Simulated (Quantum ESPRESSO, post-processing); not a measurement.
# 1T-SnS2, 1 layer, rectangular cell: a series in strain along the second axis, part 7 of 7

What law, if any, do the results for 1T-SnS2, 1 layer, rectangular cell follow against strain along the second axis?

Quantum ESPRESSO 7.5; plane-wave DFT, PBE, GBRV ultrasoft pseudopotentials.

So far. Step 7 (Relaxing the ions, -3 %): The relaxation lowers the energy by 1 meV an atom. Step 9 (Relaxation with pw.x, 3 %): The relaxation lowers the energy by 1 meV an atom.

### 11. Relaxing the ions, 4 %

File m8.relax.in:

```
&control
  prefix = 'm8.relax'
  outdir = './out'
  pseudo_dir = './pseudo'
  nstep = 40
  forc_conv_thr = 0.0003
  calculation = 'relax'
  tstress = .true.
/
&system
  ibrav = 0
  nat = 6
  ntyp = 2
  ecutwfc = 50
  ecutrho = 250
  occupations = 'smearing'
  smearing = 'fd'
  degauss = 0.002
/
&electrons
  conv_thr = 1e-09
  mixing_beta = 0.4
  electron_maxstep = 120
  mixing_mode = 'plain'
/
&ions
/
ATOMIC_SPECIES
  S   32.0600  s_pbe_v1.4.uspp.F.UPF
  Sn  118.7100  sn_pbe_v1.4.uspp.F.UPF
CELL_PARAMETERS angstrom
  3.67907694100000 0.00000000000000 0.00000000000000
  0.00000000000000 6.62706870592000 0.00000000000000
  0.00000000000000 0.00000000000000 16.81516684300000
ATOMIC_POSITIONS crystal
  S   0.500000000000 0.166717881100 0.411624901900
  S   0.000000000100 0.666717886100 0.411624856900
  Sn  0.000000000000 0.000000000000 0.500000000000
  Sn  0.500000000000 0.500000000000 0.500000000000
  S   0.000000000000 0.333282113900 0.588375143100
  S   0.500000000000 0.833282118900 0.588375098100
K_POINTS automatic
  8 4 1 0 0 0
```

On the command line:

```bash
$ OMP_NUM_THREADS=1 mpirun -n 4 pw.x -nk 2 -in m8.relax.in > m8.relax.out
```

What it wrote:

```text
[banner, memory and clock lines left out]
Program PWSCF v.7.5 starts
[...]
Message from routine setup:
[...]
number of electrons       =        52.00
     number of Kohn-Sham states=           31
     kinetic-energy cutoff     =      50.0000  Ry
     charge density cutoff     =     250.0000  Ry
[...]
number of k points=    15  Fermi-Dirac smearing, width (Ry)=  0.0020
[...]
Dense  grid:   184747 G-vectors     FFT dimensions: (  36,  64, 160)
[...]
negative rho (up, down):  2.657E-04 0.000E+00
     Starting wfcs are   34 randomized atomic wfcs
[...]
negative rho (up, down):  9.433E-05 0.000E+00
[...]
estimated scf accuracy    <       1.12268813 Ry
[...]
negative rho (up, down):  1.948E-04 0.000E+00
[...]
estimated scf accuracy    <       0.16615378 Ry
[...]
negative rho (up, down):  3.183E-04 0.000E+00
[...]
estimated scf accuracy    <       0.02055311 Ry
[...]
negative rho (up, down):  4.036E-04 0.000E+00
[...]
estimated scf accuracy    <       0.00503753 Ry
[...]
negative rho (up, down):  4.391E-04 0.000E+00
[...]
estimated scf accuracy    <       0.00311346 Ry
[...]
negative rho (up, down):  4.581E-04 0.000E+00
[...]
estimated scf accuracy    <       0.00020212 Ry
[...]
negative rho (up, down):  4.638E-04 0.000E+00
[...]
estimated scf accuracy    <       0.00009432 Ry
[...]
negative rho (up, down):  4.667E-04 0.000E+00
[...]
estimated scf accuracy    <       0.00003632 Ry
[...]
negative rho (up, down):  4.684E-04 0.000E+00
[...]
estimated scf accuracy    <       0.00000128 Ry
[...]
negative rho (up, down):  4.693E-04 0.000E+00
[...]
estimated scf accuracy    <       0.00000018 Ry
[...]
negative rho (up, down):  4.699E-04 0.000E+00
[...]
estimated scf accuracy    <       0.00000024 Ry
[...]
negative rho (up, down):  4.703E-04 0.000E+00
[...]
estimated scf accuracy    <          4.0E-09 Ry
[...]
negative rho (up, down):  4.705E-04 0.000E+00
[...]
estimated scf accuracy    <          9.4E-09 Ry
[...]
negative rho (up, down):  4.709E-04 0.000E+00
[...]
the Fermi energy is    -1.6731 ev
!    total energy              =    -415.04310628 Ry
     estimated scf accuracy    <          1.7E-11 Ry
     smearing contrib. (-TS)   =      -0.00000000 Ry
     internal energy E=F+TS    =    -415.04310628 Ry
[...]
one-electron contribution =   -1329.41053288 Ry
     hartree contribution      =     678.08441186 Ry
     xc contribution           =    -119.72617829 Ry
     ewald contribution        =     356.00919304 Ry
     convergence has been achieved in  14 iterations
     negative rho (up, down):  4.709E-04 0.000E+00
[...]
Total force =     0.018734     Total SCF correction =     0.000007
[...]
negative rho (up, down):  4.709E-04 0.000E+00
[...]
negative rho (up, down):  4.723E-04 0.000E+00
[...]
negative rho (up, down):  4.719E-04 0.000E+00
[...]
estimated scf accuracy    <       0.00000757 Ry
[...]
negative rho (up, down):  4.716E-04 0.000E+00
[...]
estimated scf accuracy    <       0.00000143 Ry
[...]
negative rho (up, down):  4.714E-04 0.000E+00
[...]
estimated scf accuracy    <       0.00000016 Ry
[...]
negative rho (up, down):  4.713E-04 0.000E+00
[...]
estimated scf accuracy    <       0.00000002 Ry
[...]
negative rho (up, down):  4.713E-04 0.000E+00
[...]
estimated scf accuracy    <          2.0E-09 Ry
[...]
negative rho (up, down):  4.712E-04 0.000E+00
[...]
the Fermi energy is    -1.6587 ev
!    total energy              =    -415.04342304 Ry
     estimated scf accuracy    <          3.3E-10 Ry
     smearing contrib. (-TS)   =      -0.00000000 Ry
     internal energy E=F+TS    =    -415.04342304 Ry
[...]
one-electron contribution =   -1331.11814954 Ry
     hartree contribution      =     678.93447871 Ry
     xc contribution           =    -119.73590664 Ry
     ewald contribution        =     356.87615442 Ry
     convergence has been achieved in   6 iterations
     negative rho (up, down):  4.712E-04 0.000E+00
[...]
Total force =     0.015070     Total SCF correction =     0.000022
[...]
negative rho (up, down):  4.712E-04 0.000E+00
[...]
WARNING: bfgs curvature condition failed, Theta= 0.995
[...]
negative rho (up, down):  4.728E-04 0.000E+00
[...]
negative rho (up, down):  4.724E-04 0.000E+00
[...]
estimated scf accuracy    <       0.00000940 Ry
[...]
negative rho (up, down):  4.721E-04 0.000E+00
[...]
estimated scf accuracy    <       0.00000172 Ry
[...]
negative rho (up, down):  4.719E-04 0.000E+00
[...]
estimated scf accuracy    <       0.00000021 Ry
[...]
negative rho (up, down):  4.718E-04 0.000E+00
[...]
estimated scf accuracy    <       0.00000003 Ry
[...]
negative rho (up, down):  4.717E-04 0.000E+00
[...]
estimated scf accuracy    <          2.8E-09 Ry
[...]
negative rho (up, down):  4.717E-04 0.000E+00
[...]
estimated scf accuracy    <          5.3E-10 Ry
[...]
negative rho (up, down):  4.717E-04 0.000E+00
[...]
estimated scf accuracy    <          3.7E-11 Ry
[...]
negative rho (up, down):  4.717E-04 0.000E+00
[...]
the Fermi energy is    -1.6427 ev
!    total energy              =    -415.04369171 Ry
     estimated scf accuracy    <          8.9E-12 Ry
     smearing contrib. (-TS)   =      -0.00000000 Ry
     internal energy E=F+TS    =    -415.04369171 Ry
[...]
one-electron contribution =   -1332.99509663 Ry
     hartree contribution      =     679.86892403 Ry
     xc contribution           =    -119.74664004 Ry
     ewald contribution        =     357.82912094 Ry
     convergence has been achieved in   8 iterations
     negative rho (up, down):  4.717E-04 0.000E+00
[...]
Total force =     0.011005     Total SCF correction =     0.000002
[...]
negative rho (up, down):  4.717E-04 0.000E+00
[...]
negative rho (up, down):  4.741E-04 0.000E+00
[...]
negative rho (up, down):  4.734E-04 0.000E+00
[...]
estimated scf accuracy    <       0.00002127 Ry
[...]
negative rho (up, down):  4.729E-04 0.000E+00
[...]
estimated scf accuracy    <       0.00000388 Ry
[...]
negative rho (up, down):  4.726E-04 0.000E+00
[...]
estimated scf accuracy    <       0.00000051 Ry
[...]
negative rho (up, down):  4.724E-04 0.000E+00
[...]
estimated scf accuracy    <       0.00000006 Ry
[...]
negative rho (up, down):  4.723E-04 0.000E+00
[...]
estimated scf accuracy    <          5.7E-09 Ry
[...]
negative rho (up, down):  4.723E-04 0.000E+00
[...]
estimated scf accuracy    <          4.2E-10 Ry
[...]
negative rho (up, down):  4.723E-04 0.000E+00
[...]
estimated scf accuracy    <          6.1E-11 Ry
[...]
negative rho (up, down):  4.723E-04 0.000E+00
[...]
the Fermi energy is    -1.8358 ev
!    total energy              =    -415.04393709 Ry
     estimated scf accuracy    <          1.2E-11 Ry
     smearing contrib. (-TS)   =      -0.00000000 Ry
     internal energy E=F+TS    =    -415.04393709 Ry
[...]
one-electron contribution =   -1335.80731518 Ry
     hartree contribution      =     681.26897074 Ry
     xc contribution           =    -119.76278989 Ry
     ewald contribution        =     359.25719725 Ry
     convergence has been achieved in   8 iterations
     negative rho (up, down):  4.723E-04 0.000E+00
[...]
Total force =     0.004870     Total SCF correction =     0.000007
[...]
negative rho (up, down):  4.723E-04 0.000E+00
[...]
negative rho (up, down):  4.742E-04 0.000E+00
[...]
negative rho (up, down):  4.736E-04 0.000E+00
[...]
estimated scf accuracy    <       0.00001349 Ry
[...]
negative rho (up, down):  4.732E-04 0.000E+00
[...]
estimated scf accuracy    <       0.00000245 Ry
[...]
negative rho (up, down):  4.730E-04 0.000E+00
[...]
estimated scf accuracy    <       0.00000031 Ry
[...]
negative rho (up, down):  4.729E-04 0.000E+00
[...]
estimated scf accuracy    <       0.00000004 Ry
[...]
negative rho (up, down):  4.728E-04 0.000E+00
[...]
estimated scf accuracy    <          3.7E-09 Ry
[...]
negative rho (up, down):  4.728E-04 0.000E+00
[...]
estimated scf accuracy    <          1.8E-10 Ry
[...]
negative rho (up, down):  4.727E-04 0.000E+00
[...]
estimated scf accuracy    <          3.6E-11 Ry
[...]
negative rho (up, down):  4.727E-04 0.000E+00
[...]
the Fermi energy is    -1.8166 ev
!    total energy              =    -415.04399644 Ry
     estimated scf accuracy    <          6.8E-12 Ry
     smearing contrib. (-TS)   =      -0.00000000 Ry
     internal energy E=F+TS    =    -415.04399644 Ry
[...]
one-electron contribution =   -1338.03069231 Ry
     hartree contribution      =     682.37594549 Ry
     xc contribution           =    -119.77562361 Ry
     ewald contribution        =     360.38637398 Ry
     convergence has been achieved in   8 iterations
     negative rho (up, down):  4.727E-04 0.000E+00
[...]
Total force =     0.000402     Total SCF correction =     0.000003
[...]
negative rho (up, down):  4.727E-04 0.000E+00
[...]
```

It took 4.4 min on 4 MPI ranks of Arm Neoverse V1, shared host; peak memory 1.1 GiB; 18 min of CPU time.

Relaxation path:

```
step  energy less that of the first step (eV)  largest force (eV/Å)
   1                                   0.0000                0.2408
   2                                  -0.0043                0.1937
   3                                  -0.0080                0.1415
   4                                  -0.0113                0.0626
   5                                  -0.0121                0.0052
```

The atoms that moved most (Å):

```
atom     dx      dy      dz  length
  S5  0.000   0.002  -0.025   0.025
  S2  0.000  -0.002   0.025   0.025
  S6  0.000   0.002  -0.025   0.025
  S1  0.000  -0.002   0.025   0.025
```

The relaxed structure:

```cif
data_structure
_symmetry_space_group_name_H-M 'P 1'
_symmetry_Int_Tables_number 1
_cell_length_a 3.6791
_cell_length_b 6.6271
_cell_length_c 16.8152
_cell_angle_alpha 90.000
_cell_angle_beta 90.000
_cell_angle_gamma 90.000
_cell_volume 409.98
loop_
_atom_site_label
_atom_site_type_symbol
_atom_site_fract_x
_atom_site_fract_y
_atom_site_fract_z
_atom_site_occupancy
S1 S 0.50000 0.16635 0.41311 1
S2 S 0.00000 0.66635 0.41311 1
Sn3 Sn 0.00000 0.00000 0.50000 1
Sn4 Sn 0.50000 0.50000 0.50000 1
S5 S 0.00000 0.33365 0.58689 1
S6 S 0.50000 0.83365 0.58689 1
```

The relaxation lowers the energy by 2 meV an atom.

Numbers from this step:

- free energy: -5646.9612 eV
- Fermi energy: -1.817 eV

### 12. Ground state, 4 %

File m8.scf.in:

```
&control
  prefix = 'm8.scf'
  outdir = './out'
  pseudo_dir = './pseudo'
  calculation = 'scf'
  tprnfor = .true.
/
&system
  ibrav = 0
  nat = 6
  ntyp = 2
  ecutwfc = 40
  ecutrho = 200
  occupations = 'smearing'
  smearing = 'fd'
  degauss = 0.002
  nbnd = 30
/
&electrons
  conv_thr = 1e-09
  mixing_beta = 0.4
  electron_maxstep = 120
  mixing_mode = 'plain'
/
ATOMIC_SPECIES
  S   32.0600  s_pbe_v1.4.uspp.F.UPF
  Sn  118.7100  sn_pbe_v1.4.uspp.F.UPF
CELL_PARAMETERS angstrom
  3.67907694100000 0.00000000000000 0.00000000000000
  0.00000000000000 6.62706870592000 0.00000000000000
  0.00000000000000 0.00000000000000 16.81516684300000
ATOMIC_POSITIONS crystal
  S   0.500000000000 0.166347269600 0.413108365900
  S   0.000000000100 0.666347257100 0.413108368600
  Sn  0.000000000000 0.000000000000 0.500000000000
  Sn  0.500000000000 0.500000000000 0.500000000000
  S   0.000000000000 0.333652742900 0.586891631400
  S   0.500000000000 0.833652730400 0.586891634100
K_POINTS automatic
  8 4 1 0 0 0
```

On the command line:

```bash
$ OMP_NUM_THREADS=1 mpirun -n 4 pw.x -nk 2 -in m8.scf.in > m8.scf.out
```

What it wrote:

```text
[banner, memory and clock lines left out]
Program PWSCF v.7.5 starts
[...]
Message from routine setup:
[...]
number of electrons       =        52.00
     number of Kohn-Sham states=           30
     kinetic-energy cutoff     =      40.0000  Ry
     charge density cutoff     =     200.0000  Ry
[...]
number of k points=    15  Fermi-Dirac smearing, width (Ry)=  0.0020
[...]
Dense  grid:   132209 G-vectors     FFT dimensions: (  32,  60, 144)
[...]
negative rho (up, down):  2.946E-04 0.000E+00
     Starting wfcs are   34 randomized atomic wfcs
[...]
negative rho (up, down):  6.258E-06 0.000E+00
[...]
estimated scf accuracy    <       1.14198987 Ry
[...]
negative rho (up, down):  4.384E-07 0.000E+00
[...]
estimated scf accuracy    <       0.16104912 Ry
[...]
negative rho (up, down):  1.275E-06 0.000E+00
[...]
estimated scf accuracy    <       0.02110091 Ry
[...]
negative rho (up, down):  3.739E-05 0.000E+00
[...]
estimated scf accuracy    <       0.00514414 Ry
[...]
negative rho (up, down):  4.879E-05 0.000E+00
[...]
estimated scf accuracy    <       0.00409012 Ry
[...]
negative rho (up, down):  6.140E-05 0.000E+00
[...]
estimated scf accuracy    <       0.00012524 Ry
[...]
negative rho (up, down):  6.484E-05 0.000E+00
[...]
estimated scf accuracy    <       0.00013480 Ry
[...]
negative rho (up, down):  6.768E-05 0.000E+00
[...]
estimated scf accuracy    <       0.00001189 Ry
[...]
negative rho (up, down):  6.972E-05 0.000E+00
[...]
estimated scf accuracy    <       0.00000037 Ry
[...]
negative rho (up, down):  7.085E-05 0.000E+00
[...]
estimated scf accuracy    <       0.00000128 Ry
[...]
negative rho (up, down):  7.162E-05 0.000E+00
[...]
estimated scf accuracy    <       0.00000023 Ry
[...]
negative rho (up, down):  7.207E-05 0.000E+00
[...]
estimated scf accuracy    <          3.9E-09 Ry
[...]
negative rho (up, down):  7.234E-05 0.000E+00
[...]
estimated scf accuracy    <          1.3E-09 Ry
[...]
negative rho (up, down):  7.276E-05 0.000E+00
[...]
the Fermi energy is    -1.7401 ev
!    total energy              =    -415.03119704 Ry
     estimated scf accuracy    <          7.6E-11 Ry
     smearing contrib. (-TS)   =      -0.00000000 Ry
     internal energy E=F+TS    =    -415.03119704 Ry
[...]
one-electron contribution =   -1338.02281630 Ry
     hartree contribution      =     682.38338842 Ry
     xc contribution           =    -119.77814320 Ry
     ewald contribution        =     360.38637405 Ry
     convergence has been achieved in  14 iterations
     negative rho (up, down):  7.276E-05 0.000E+00
[...]
Total force =     0.000442     Total SCF correction =     0.000023
[...]
```

Wall time 61 s (4 MPI ranks); peak memory 0.53 GiB; 4 min of CPU time.

This step gave:

- free energy: -5646.7871 eV
- Fermi energy: -1.740 eV
- valence top, on the run's zero: -2.458 eV
- conduction bottom, on the run's zero: -1.027 eV
- gap by band count: 1.430 eV

### 13. The series side by side

The series in one table, energies over the lowest:

```
strain along the second axis  energy (eV)  gap along the path (eV)  upper vacuum level over the valence top of the mesh (eV)  lower vacuum level over that top (eV)
                        -4 %       0.1259                    1.257                                                     6.578                                  6.578
                        -3 %       0.0766                    1.355                                                     6.655                                  6.655
                        -2 %       0.0405                     1.45                                                      6.73                                   6.73
                        -1 %       0.0158                    1.515                                                     6.765                                  6.765
                         0 %       0.0028                     1.55                                                     6.781                                  6.781
                         1 %       0.0000                    1.515                                                     6.797                                  6.797
                         2 %       0.0076                    1.481                                                     6.811                                  6.811
                         3 %       0.0244                    1.447                                                     6.825                                  6.825
                         4 %       0.0497                    1.415                                                     6.838                                  6.838
```

### 14. Worked from the printed numbers

A parabola through the energies within ±2 % has E = 53.46 eV × ε² -0.815 eV × ε; for the curvature, over A = 23.444 Å² this is 53.46 × 2/23.444 × 16.02 = 73 N/m.

### 15. Outcome

| Item | Value |
| --- | --- |
| in-plane stiffness along the strain | 73 N/m |
| gap along the path, at -4 % and at 4 % | 1.26, 1.41 eV |
| upper vacuum level over the valence top of the mesh, at -4 % and at 4 % | 6.58, 6.84 eV |
| lower vacuum level over that top, at -4 % and at 4 % | 6.58, 6.84 eV |

In words: The series holds 9 members; in-plane stiffness along the strain: 73 N/m (PBE, GBRV ultrasoft). The energy is lowest at +0.8 % strain. From -4 % to 4 % the gap along the path goes from 1.26 to 1.41 eV by way of 1.55 at 0 %. From -4 % to 4 % the upper vacuum level over the valence top of the mesh rises from 6.58 to 6.84 eV. From -4 % to 4 % the lower vacuum level over that top rises from 6.58 to 6.84 eV. Semilocal gaps are too small; the 1×1 cell can't ripple over many cells under compression as a free sheet would. No spin-orbit coupling.

[Logs are printed without paths, hosts, clocks, repeated set-up lines and the standing remarks that a program may print on its own settings, such as how far it seeks lower states.]

[Hosts, paths, dates, database ids (printed as entryN), source tags and the programs' standing remarks are cut or masked in the printed files.]

[Maps of the electrostatic potential energy from the unnamed code leave out the sawtooth potential of an applied field or a dipole correction, so their vacuum need not be flat; planar profiles and work functions include it.]
